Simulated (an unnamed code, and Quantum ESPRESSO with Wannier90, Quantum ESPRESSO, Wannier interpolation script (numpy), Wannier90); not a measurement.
**free-standing square Fe monolayer, spacing 2.394 A: Hall conductivities by two programs**

Aim: run one cell of free-standing square Fe monolayer, spacing 2.394 A through two programs and see how far the Hall conductivities agree.

Method: PBE, plane waves, spinors with spin–orbit coupling; Wannier interpolation, in the unnamed code, and Quantum ESPRESSO with Wannier90.

## (1) Set-up

The cell holds 1 atom: 1 Fe. Cell: a = 2.394 Å, b = 2.394 Å, c = 14.000 Å, α = 90.0°, β = 90.0°, γ = 90.0°. model lattice. Vacuum lies along c.

Coordinates:

```cif
data_structure
_symmetry_space_group_name_H-M 'P 1'
_symmetry_Int_Tables_number 1
_cell_length_a 2.3940
_cell_length_b 2.3940
_cell_length_c 14.0000
_cell_angle_alpha 90.000
_cell_angle_beta 90.000
_cell_angle_gamma 90.000
_cell_volume 80.24
loop_
_atom_site_label
_atom_site_type_symbol
_atom_site_fract_x
_atom_site_fract_y
_atom_site_fract_z
_atom_site_occupancy
Fe1 Fe 0.00000 0.00000 0.50000 1
```

 

## (2) The state with spin–orbit coupling, the unnamed code

Without spin–orbit coupling the anomalous Hall conductivity of a collinear magnet vanishes, so the run uses two-component states. It also sets the energy scale for the windows of the Wannier step. With the coupling on, the direction of the moments lowers the symmetry and decides which components may be finite. A path through the zone is solved too, as a test for the model.

Starting order: parallel moments, majority spin along (0.00, 0.00, 1.00).

input.yaml reads:

```yaml
crystal:
  lattice:
    - [2.394, 0.0, 0.0]
    - [0.0, 2.394, 0.0]
    - [0.0, 0.0, 14.0]
  atoms:
    - { symbol: Fe, position: [0.0, 0.0, 0.5], spin: 2.8, spin_axis: [0.0, 0.0, 1.0] }
kpoints:
  mp_grid: { grid: [11, 11, 1] }
  band_path:
    path: [[0.0, 0.0, 0.0], [0.0, 0.5, 0.0], [0.5, 0.5, 0.0], [0.0, 0.0, 0.0]]
    npoints: 15
scf:
  occupations: { method: fermi_dirac, width: 0.05 }
  n_extra_bands: 12
  max_iter: 120
  mixing: { algorithm: broyden, beta: 0.5, ndim: 2 }
hamiltonian:
  xc: pbe
  pseudopotentials: { kind: nc_fr }
magnetization:
  noncollinear: true
  spin_orbit: true
basis:
  ecutwfc: 980.0
output:
  write_bands: true
  eigenvalues: true
checkpoint:
  write: ck
```

Started as:

```bash
$ dft run input.yaml --threads 2 --pin off --max-ram 6144MiB --backend cpu --events-out ev --progress --plain --runs-dir out
```

Numbers of over 12 decimals in the logs are rounded to 6 here.

Log:

```text
Warning: basis.ecutwfc = 980 eV is below the records' recommended 1224.512381 eV, and the density's cutoff is lower with it unless basis.ecutrho_ratio is high enough to keep the records' density cutoff: compare with a run at a higher cutoff
scf.n_extra_bands = 12 over 16 filled bands (N_el = 16.0): the run solves 28 bands
Engine: dft, aarch64-unknown-linux-gnu
Pseudopotentials: kind: nc_fr
[...]
k-point 0: bands = [... 12 lower, -2.6744, -2.4194, -2.3463, -1.7627, -1.1363, -0.9297, -0.6318, 0.6905, ... 8 higher]
  k-point 1: bands = [... 12 lower, -2.7202, -2.5624, -2.3670, -1.8561, -1.0376, -0.7673, -0.4889, 0.7333, ... 8 higher]
  k-point 2: bands = [... 12 lower, -3.2945, -2.3418, -2.2407, -2.0965, -1.1147, -0.7528, 0.4476, 0.7820, ... 8 higher]
  k-point 20: bands = [... 12 lower, -3.0048, -1.1676, -1.1030, -0.7098, 0.8841, 1.9495, 5.3431, 5.8957, ... 8 higher]
[key lines of the parts left out:]
SCF converged after 16 iterations
Magnetization: |M| = 2.9406 μB,  M = (+0.0000, +0.0000, +2.9406) μB
Free energy (F): -3408.201105 eV
Fermi energy:    -1.009526 eV
```

Elapsed: 40 s, on 2 threads of Arm Neoverse V2, shared host; peak memory 0.67 GiB; 79 s of CPU time.

Numbers from this step:

```
Fermi energy  : -1.010 eV
magnetization : 2.941 μB
```

The run ends ferromagnetic, in the typed pattern.

The cutoff lies under the one recommended for these potentials, to save time; total energies need not be converged at it.

## (3) Wannier functions

Hall sums need up to millions of k-points, far too many to solve directly. Wannier functions carry the Hamiltonian from a coarse mesh to any point. States in the frozen window are kept exactly on the mesh, and the wide outer window gives the s and p orbitals states to project on.

Trial orbitals: Fe 4s, Fe 4p and Fe 3d (18 spinor functions). The windows are counted from the Fermi energy of the run before: outer to 38.0 eV above it, frozen to 3.0 eV.

input.yaml, the sections that differ from step 2:

```yaml
kpoints:
  mp_grid: { grid: [11, 11, 1] }
checkpoint:
  read: ck
  post_process_only: true
output:
  wannier:
    kmesh: [6, 6, 1]
    projections:
      - { species: Fe, l: s, shell: 4 }
      - { species: Fe, l: p, shell: 4 }
      - { species: Fe, l: d, shell: 3 }
    seedname: w
    disentanglement:
      window: [-6.84, 36.99]
      frozen_window: [-6.84, 1.99]
      conv_tol: 1.0e-07
      mix: 1.0
    minimise: true
    conv_tol: 1.0e-05
    max_iter: 1500
    write_tb: true
    ahc: { kmesh: [18, 18, 1], sigma_tolerance_s_per_cm: 50.0 }
# crystal, scf, hamiltonian, magnetization, basis: as in step 2
```

Log:

```text
[...]
Fe: the file doesn't list 4p, so it is added from the neutral free atom
[...]
Crystal: 1 atoms, lattice volume = 80.237 Å³
Basis set: ecut = 980 eV, 5575 PW (Γ)
Bands: 28, of which v1, the nominal top of the filled ones, is band 16 counted from 1 (15 counted from 0)
Symmetry: 8 space group operations + 8 with time reversal
[...]
k-points: 21 of 121 (time reversal used)
[...]
WARN: <dir> 412 periodic images of 382 elements of H(R) lie 4.88e-4 to 1.95e-3 Å beyond their element's nearest image, near the 9.77e-4 Å window within which an element is shared among its images; whether they share it moves the interpolated H(k) by 6.0e-2 eV (Frobenius norm, root mean square over the Brillouin zone); at the model's own mesh points H(k) does not change
[key lines of the parts left out:]
Magnetization: |M| = 2.9406 μB,  M = (+0.0000, -0.0000, +2.9406) μB
Free energy (F): -3408.201105 eV
Fermi energy:    -1.009526 eV
```

Elapsed: 2 min, on 2 threads; peak memory 1.1 GiB.

This step gave:

```yaml
gauge_invariant_spread: 14.20 Å²
total_spread: 19.39 Å²
line_searches_of_the_spread: 59
subspace_iterations: 61
mean_miss_of_frozen_states_between_mesh_points: 0.01808 eV
```

## (4) Berry-phase sums

The Berry curvature peaks sharply where spin–orbit coupling splits states near the Fermi energy, so the sum is repeated on finer meshes, and a temperature smooths the occupation step.

A script picks the subspace from the projections, lowers the spread by a short descent, and takes spin and orbital operators from the orthonormalised projections. Pairs of states closer than 0.02 eV are damped in the spin and orbital sums (the key broadening serves the optics alone). Meshes are rounded to multiples of the Wannier mesh, and the results are averaged over the point group, which imposes its zeros and equalities. The tops of the windows are set anew from the energies on the Wannier mesh. The cell holds 14.0 Å along the normal, vacuum included. Logs give S/cm of that cell; tables and results give the sheet's conductance, and components with a current or field along the normal have no meaning. The axis is that of the majority spin, which the programs print as a positive magnetization.

berry.in reads:

```
seed = w
model = projections
fermi_energy = -1.00953
temperature = 200
threads = 2
electrons = 8
moments = 0.000 -0.000 2.811
meshes = 66 66 1  144 144 1  216 216 1
reduce_mesh = true
outer_window = -6.84 35.01
frozen_window = -6.84 1.99
subspace_iterations = 15
spread_steps = 150
start = atomic
broadening = 0.1
plane = -0.5 -0.5 -0.0  1 0 0  0 1 0
plane_points = 61
node_window = 0.2
node_mesh = 14
tight_binding_limit = true
bands_file = bands.tsv
path = 0 0 0  0 0.5 0  0.5 0.5 0  0 0 0
check_window = 1.5
```

Started as:

```bash
$ python berry.py berry.in
```

Log:

```text
Wannier interpolation of Berry-phase quantities

 bands 106, functions 18, k-points 36 (6 6 1), neighbours 6
 states in the outer window: 77 to 97; frozen: 9 to 14
 subspace: Omega_I = 13.9824 A^2 after 15 iterations; least singular value of the projections 7.22e-02; spread descent 91 steps; share on the trial orbitals 0.9576
 total spread 18.7317 A^2
   n      centre (A)                     spread (A^2)
   1    0.0000    0.0000    7.9449     1.3172
   2    0.0000    0.0000    7.9953     1.2672
   3    0.0000    0.0000    6.0551     1.3172
   4    0.0000    0.0000    6.0047     1.2672
   5    0.0000    0.0000    7.0001     1.9834
   6    0.0000    0.0000    7.0002     2.0432
[...]
sums are averaged over 16 operations of the point group (8 with time reversal)
 Fermi level of the model for 8 electrons at 200 K: -0.9873 eV (+22 meV from the typed one)

 bands on the path within 1.5 eV of the Fermi level: miss against the run's own, r.m.s. 31.3 meV, largest 313 meV (438 levels)
 model ready after 3 s

 anomalous Hall conductivity at the Fermi level (S/cm)
   mesh            T = 0: yz          zx          xy    |  T: yz          zx          xy       seconds   points summed
   66   66    1          0.0         0.0      -282.9  |         0.0         0.0      -248.7       1.2      4356
  144  144    1          0.0         0.0      -284.5  |         0.0         0.0      -248.3       0.9      3276
  216  216    1          0.0         0.0      -280.8  |         0.0         0.0      -247.8       1.9      6840
 mesh 66 66 1: spin Hall z:xy x:yz y:zx     -54.8      -0.8      13.9; orbital     517.2    -181.7      56.8; Nernst   0.000   0.000  -0.680
 mesh 144 144 1: spin Hall z:xy x:yz y:zx     -54.8      -0.8      13.9; orbital     517.3    -181.8      56.8; Nernst   0.000   0.000  -0.684
 mesh 216 216 1: spin Hall z:xy x:yz y:zx     -54.7      -0.8      13.8; orbital     517.3    -181.4      56.8; Nernst   0.000   0.000  -0.682
 without the off-diagonal position elements, mesh 144 144 1, at T:         0.0         0.0      -247.2
 largest part removed by the averaging on the shifted mesh 66 66 1 (noise of model and mesh): ahc 0, shc 2, ohc 0

 at the Fermi level, T = 200 K: states below 8.000, density of states 1.493 /eV a cell
 anomalous Nernst conductivity yz zx xy (A/(m K)):     0.000     0.000    -0.682
 plasma energies xx yy zz (eV):    3.832    3.832    0.000
 spin moment of the model (muB):    0.000    0.000    2.935
 orbital moment about the atoms (muB):   0.0000   0.0000   0.0813
 spin Hall conductivity ((hbar/e) S/cm); rows current, columns field
   x         0.0        0.0        0.0
             0.0        0.0       -0.8
             0.0      -13.8        0.0
   y         0.0        0.0        0.8
             0.0        0.0        0.0
            13.8        0.0        0.0
   z         0.0      -54.7        0.0
            54.7        0.0        0.0
             0.0        0.0        0.0
 orbital (atom-centred) Hall conductivity ((hbar/e) S/cm); rows current, columns field
   x         0.0        0.0        0.0
             0.0        0.0     -181.4
             0.0      -56.8        0.0
   y         0.0        0.0      181.4
             0.0        0.0        0.0
            56.8        0.0        0.0
   z         0.0      517.3        0.0
          -517.3        0.0        0.0
             0.0        0.0        0.0
[...]
curvature map on 61 x 61 points: largest |Omega| x y z (A^2)        0.0        0.0       59.7

 touching points of neighbouring bands within 0.2 eV: 6 found (0 s; the search isn't exhaustive)
    k (fractional)              lower band  E-EF (eV)  Chern number
  -0.0439  -0.1334   0.0000        9       0.083 line or unresolved
  -0.1334  -0.0438   0.0000        9       0.083 line or unresolved
  -0.1237   0.3687   0.0000        8      -0.071 line or unresolved
   0.3687  -0.1237   0.0000        8      -0.071 line or unresolved
   0.0121   0.1370   0.0000        9       0.075 line or unresolved
   0.1370   0.0119   0.0000        9       0.075 line or unresolved

 done after 9 s
```

The job ended after 9.1 s (2 threads; peak memory 0.23 GiB).

Counting electrons on the dense mesh moves the Fermi energy by +22 meV from the typed one; the mesh and smearing of the self-consistent run and the miss of the model all enter. All sums of the script use the moved value.

The model follows the run's bands within 1.5 eV of the Fermi energy to 31 meV r.m.s. and 313 meV at worst, inside the 50 and 400 meV that were set as limits.

On the meshes from coarse to fine the Hall conductance at 200 K reads -0.899, -0.897 and -0.896 e²/h. The last step changes it by under 1 %, so at the Fermi energy the sum has settled for this model.

On the meshes from coarse to fine the spin Hall component z:xy at 200 K reads -0.198, -0.198 and -0.198 (hbar/e) e²/h. The last step changes it by under 1 %, so at the Fermi energy the sum has settled for this model.

T = 200 K, mesh [216, 216, 1]. Anomalous Hall conductivity, xy against shift of the Fermi energy, zero at the neutral filling:

shift of the Fermi energy (eV), anomalous Hall conductivity, xy (e²/h) and a bar from the least value:
```
    -1.50      -1.25 #######
    -1.40      -0.81 ##############
    -1.35      -0.43 #####################
    -1.25      -0.24 #########################
    -1.20      -0.21 #########################
    -1.10      -0.20 #########################
    -1.00      -0.19 ##########################
    -0.95      -0.16 ##########################
    -0.85       0.07 ##############################
    -0.75      -0.24 #########################
    -0.70      -0.34 #######################
    -0.60      -0.84 ##############
    -0.55      -1.64 
    -0.45      -0.92 #############
    -0.35      -0.56 ###################
    -0.30      -0.66 #################
    -0.20      -1.21 ########
    -0.10      -1.03 ###########
    -0.05      -0.95 ############
     0.00      -0.90 #############
     0.05      -0.51 ####################
     0.10      -0.27 ########################
     0.20      -0.17 ##########################
     0.30      -0.14 ##########################
     0.35      -0.13 ###########################
     0.45      -0.05 ############################
     0.55       0.04 ##############################
     0.60      -0.04 ############################
     0.70      -0.07 ############################
     0.75      -0.07 ############################
     0.85      -0.08 ###########################
     0.95      -0.08 ###########################
     1.00      -0.08 ###########################
     1.10      -0.08 ###########################
     1.20      -0.06 ############################
     1.25      -0.06 ############################
     1.35      -0.08 ###########################
     1.40      -0.08 ###########################
     1.50      -0.08 ###########################
```

T = 200 K, mesh [216, 216, 1]. Spin Hall conductivity, z:xy against shift of the Fermi energy, zero at the neutral filling:

```csv
shift of the Fermi energy (eV),"spin Hall conductivity, z:xy ((hbar/e) e²/h)"
-1.50,0.562
-1.35,0.108
-1.20,0.043
-1.05,0.009
-0.95,-0.027
-0.80,-0.116
-0.65,-0.199
-0.50,-0.763
-0.35,-0.156
-0.20,-0.231
-0.05,-0.227
0.00,-0.198
0.05,-0.125
0.20,-0.046
0.35,-0.031
0.50,-0.102
0.65,-0.038
0.80,-0.028
0.95,-0.025
1.05,-0.026
1.20,-0.017
1.35,-0.025
1.50,-0.02
```

## (5) The state with spin–orbit coupling, Quantum ESPRESSO

The second program starts from the same cell and the same pattern of moments (typed as fractions of the valence charge, somewhat larger).

Starting order: parallel moments, majority spin along (0.00, 0.00, 1.00).

scf.in reads:

```
&control
  calculation = 'scf', prefix = 'w', outdir = './tmp', pseudo_dir = './pseudo'
/
&system
  ibrav = 0, nat = 1, ntyp = 1
  ecutwfc = 62
  occupations = 'smearing', smearing = 'gauss', degauss = 0.009996
  nbnd = 29
  noncolin = .true., lspinorb = .true.
  starting_magnetization(1) = 0.262, angle1(1) = 0.0000, angle2(1) = 0.0000
/
&electrons
  conv_thr = 1e-09, mixing_beta = 0.4, mixing_mode = 'plain', electron_maxstep = 100
/
CELL_PARAMETERS angstrom
 2.39400000 0.00000000 0.00000000
 0.00000000 2.39400000 0.00000000
 0.00000000 0.00000000 14.00000000
ATOMIC_SPECIES
 Fe 1.0 Fe.upf
ATOMIC_POSITIONS crystal
 Fe 0.00000000 0.00000000 0.50000000
K_POINTS automatic
 9 9 1 0 0 0
```

Started as:

```bash
$ OMP_NUM_THREADS=1 mpirun -n 2 pw.x -nk 2 -in scf.in > scf.out
```

Log:

```text
[excerpt: banner, timings and solver notes left out]
Program PWSCF v.7.5 starts
     bravais-lattice index     =            0
     lattice parameter (alat)  =       4.5240  a.u.
     unit-cell volume          =     541.4682 (a.u.)^3
     number of atoms/cell      =            1
     number of atomic types    =            1
     number of electrons       =        16.00
     number of Kohn-Sham states=           29
[...]
Called by *egterg:
     Called by h_psi:
     General routines
     Parallel routines
=------------------------------------------------------------------------------=
   JOB DONE.
=------------------------------------------------------------------------------=
=------------------------------------------------------------------------------=
   JOB DONE.
=------------------------------------------------------------------------------=
[key lines of the parts left out:]
total magnetization       =    -0.00     0.00     2.83 Bohr mag/cell
!    total energy              =    -250.40421496 Ry
the Fermi energy is    -0.9989 ev
convergence has been achieved in  15 iterations
```

Hardware: 2 MPI ranks.

Read from the output:

```yaml
fermi_energy: -0.9989 eV
magnetization: 0, 0, 2.83 μB
absolute_magnetization: 2.97 μB
```

The run ends ferromagnetic, in the typed pattern.

## (6) States on the Wannier mesh

This interface needs every point of a uniform mesh, without symmetry, and many empty states for the outer window.

nscf.in reads:

```
&control
  calculation = 'nscf', prefix = 'w', outdir = './tmp', pseudo_dir = './pseudo', verbosity = 'low'
/
&system
  ibrav = 0, nat = 1, ntyp = 1
  ecutwfc = 62
  occupations = 'smearing', smearing = 'gauss', degauss = 0.009996
  nbnd = 89
  noncolin = .true., lspinorb = .true.
  starting_magnetization(1) = 0.262, angle1(1) = 0.0000, angle2(1) = 0.0000
  nosym = .true., noinv = .true.
/
&electrons
  conv_thr = 1e-09, mixing_beta = 0.4, mixing_mode = 'plain', electron_maxstep = 100, diago_full_acc = .true.
/
CELL_PARAMETERS angstrom
 2.39400000 0.00000000 0.00000000
 0.00000000 2.39400000 0.00000000
 0.00000000 0.00000000 14.00000000
ATOMIC_SPECIES
 Fe 1.0 Fe.upf
ATOMIC_POSITIONS crystal
 Fe 0.00000000 0.00000000 0.50000000
K_POINTS crystal
36
 0.0000000000 0.0000000000 0.0000000000 0.02777778
 0.0000000000 0.1666666667 0.0000000000 0.02777778
 0.0000000000 0.3333333333 0.0000000000 0.02777778
 ... (the rest of the uniform mesh)
```

Started as:

```bash
$ OMP_NUM_THREADS=1 mpirun -n 2 pw.x -nk 2 -in nscf.in > nscf.out
```

Log:

```text
[excerpt: banner, timings and solver notes left out]
[banner, memory and clock lines left out]
     bravais-lattice index     =            0
     lattice parameter (alat)  =       4.5240  a.u.
     unit-cell volume          =     541.4682 (a.u.)^3
     number of atoms/cell      =            1
     number of atomic types    =            1
     number of electrons       =        16.00
     number of Kohn-Sham states=           89
     kinetic-energy cutoff     =      62.0000  Ry
     charge density cutoff     =     248.0000  Ry
[...]
23.0137  23.0781  23.1995  23.3083  26.2215  26.2639  26.3901  26.4010
    26.4239  26.4744  26.4800  26.5925  28.9833  29.0310  29.3440  29.4810
    29.9510  30.4223  30.4541  30.9810  31.2069  31.2124  31.2915  31.3743
    31.6874  31.7294  32.0167  32.3252  34.3045  34.5940  34.8034  34.8153
    35.1687
     the Fermi energy is    -1.1721 ev
     (compare with:    -0.9989 eV, computed in scf)
     XML data file, pseudopotentials, collected wavefunctions
```

Hardware: 2 MPI ranks.

## (7) The interface to Wannier90

Overlaps between neighbouring points give spreads and the position operator; the spin matrices serve the spin current.

pw2wan.in reads:

```
&inputpp
  outdir = './tmp', prefix = 'w', seedname = 'w'
  write_mmn = .true., write_amn = .true., write_spn = .true., spn_formatted = .true.
/
```

Started as:

```bash
$ OMP_NUM_THREADS=1 mpirun -n 2 pw2wannier90.x -in pw2wan.in > pw2wannier90.out
```

Log:

```text
[excerpt: banner, timings and solver notes left out]
[banner, memory and clock lines left out]
     Reading nscf_save data
     ./tmp/w.save/
     IMPORTANT: XC functional enforced from input :
     Exchange-correlation= PBE
                           (   1   4   3   4   0   0   0)
     Any further DFT definition will be discarded
     Please, verify this is what you really want
     Reading collected, re-writing distributed wavefunctions
      Spin CASE ( non-collinear )
  Wannier mode is: standalone
  -----------------
  *** Reading nnkp
  -----------------
[...]
0.000000    0.000000    2.923977  1  1  1    1.000000
[... cut ...]
  *** Compute  A projections
  Number of local k points =       36
  AMN calculated
  ---------------
  *** Compute  M
  ---------------
  Number of local k points =       36
  MMN calculated
  ------------------
  *** Compute  Spin
  ------------------
  Number of local k points =       36
  SPIN calculated
  *** Orbital terms are not computed
  *** SHC terms are not computed
  ----------------
  *** Write bands
  ----------------
  *** Plot info is not printed
  *** Parity info is not printed
  ------------
  *** Stop pp
  ------------
     Internal routines:
     Internal routines:
```

(Continued in part 2 of 2.)

[Logs and program files are shortened in this print: banners, set-up blocks, solver, clock and traceback lines can be left out without a mark of their own.]

[Logs are printed without paths, hosts, clocks, repeated set-up lines and the standing remarks that a program may print on its own settings, such as how far it seeks lower states.]

[Hosts, paths, dates, database ids (printed as entryN), source tags and the programs' standing remarks are cut or masked in the printed files.]

[Where a cell is said to come from a database of computed structures, the database is the Materials Project.]

[Lattice constants of own cells that a recipe calls measured were typed without a cited source.]
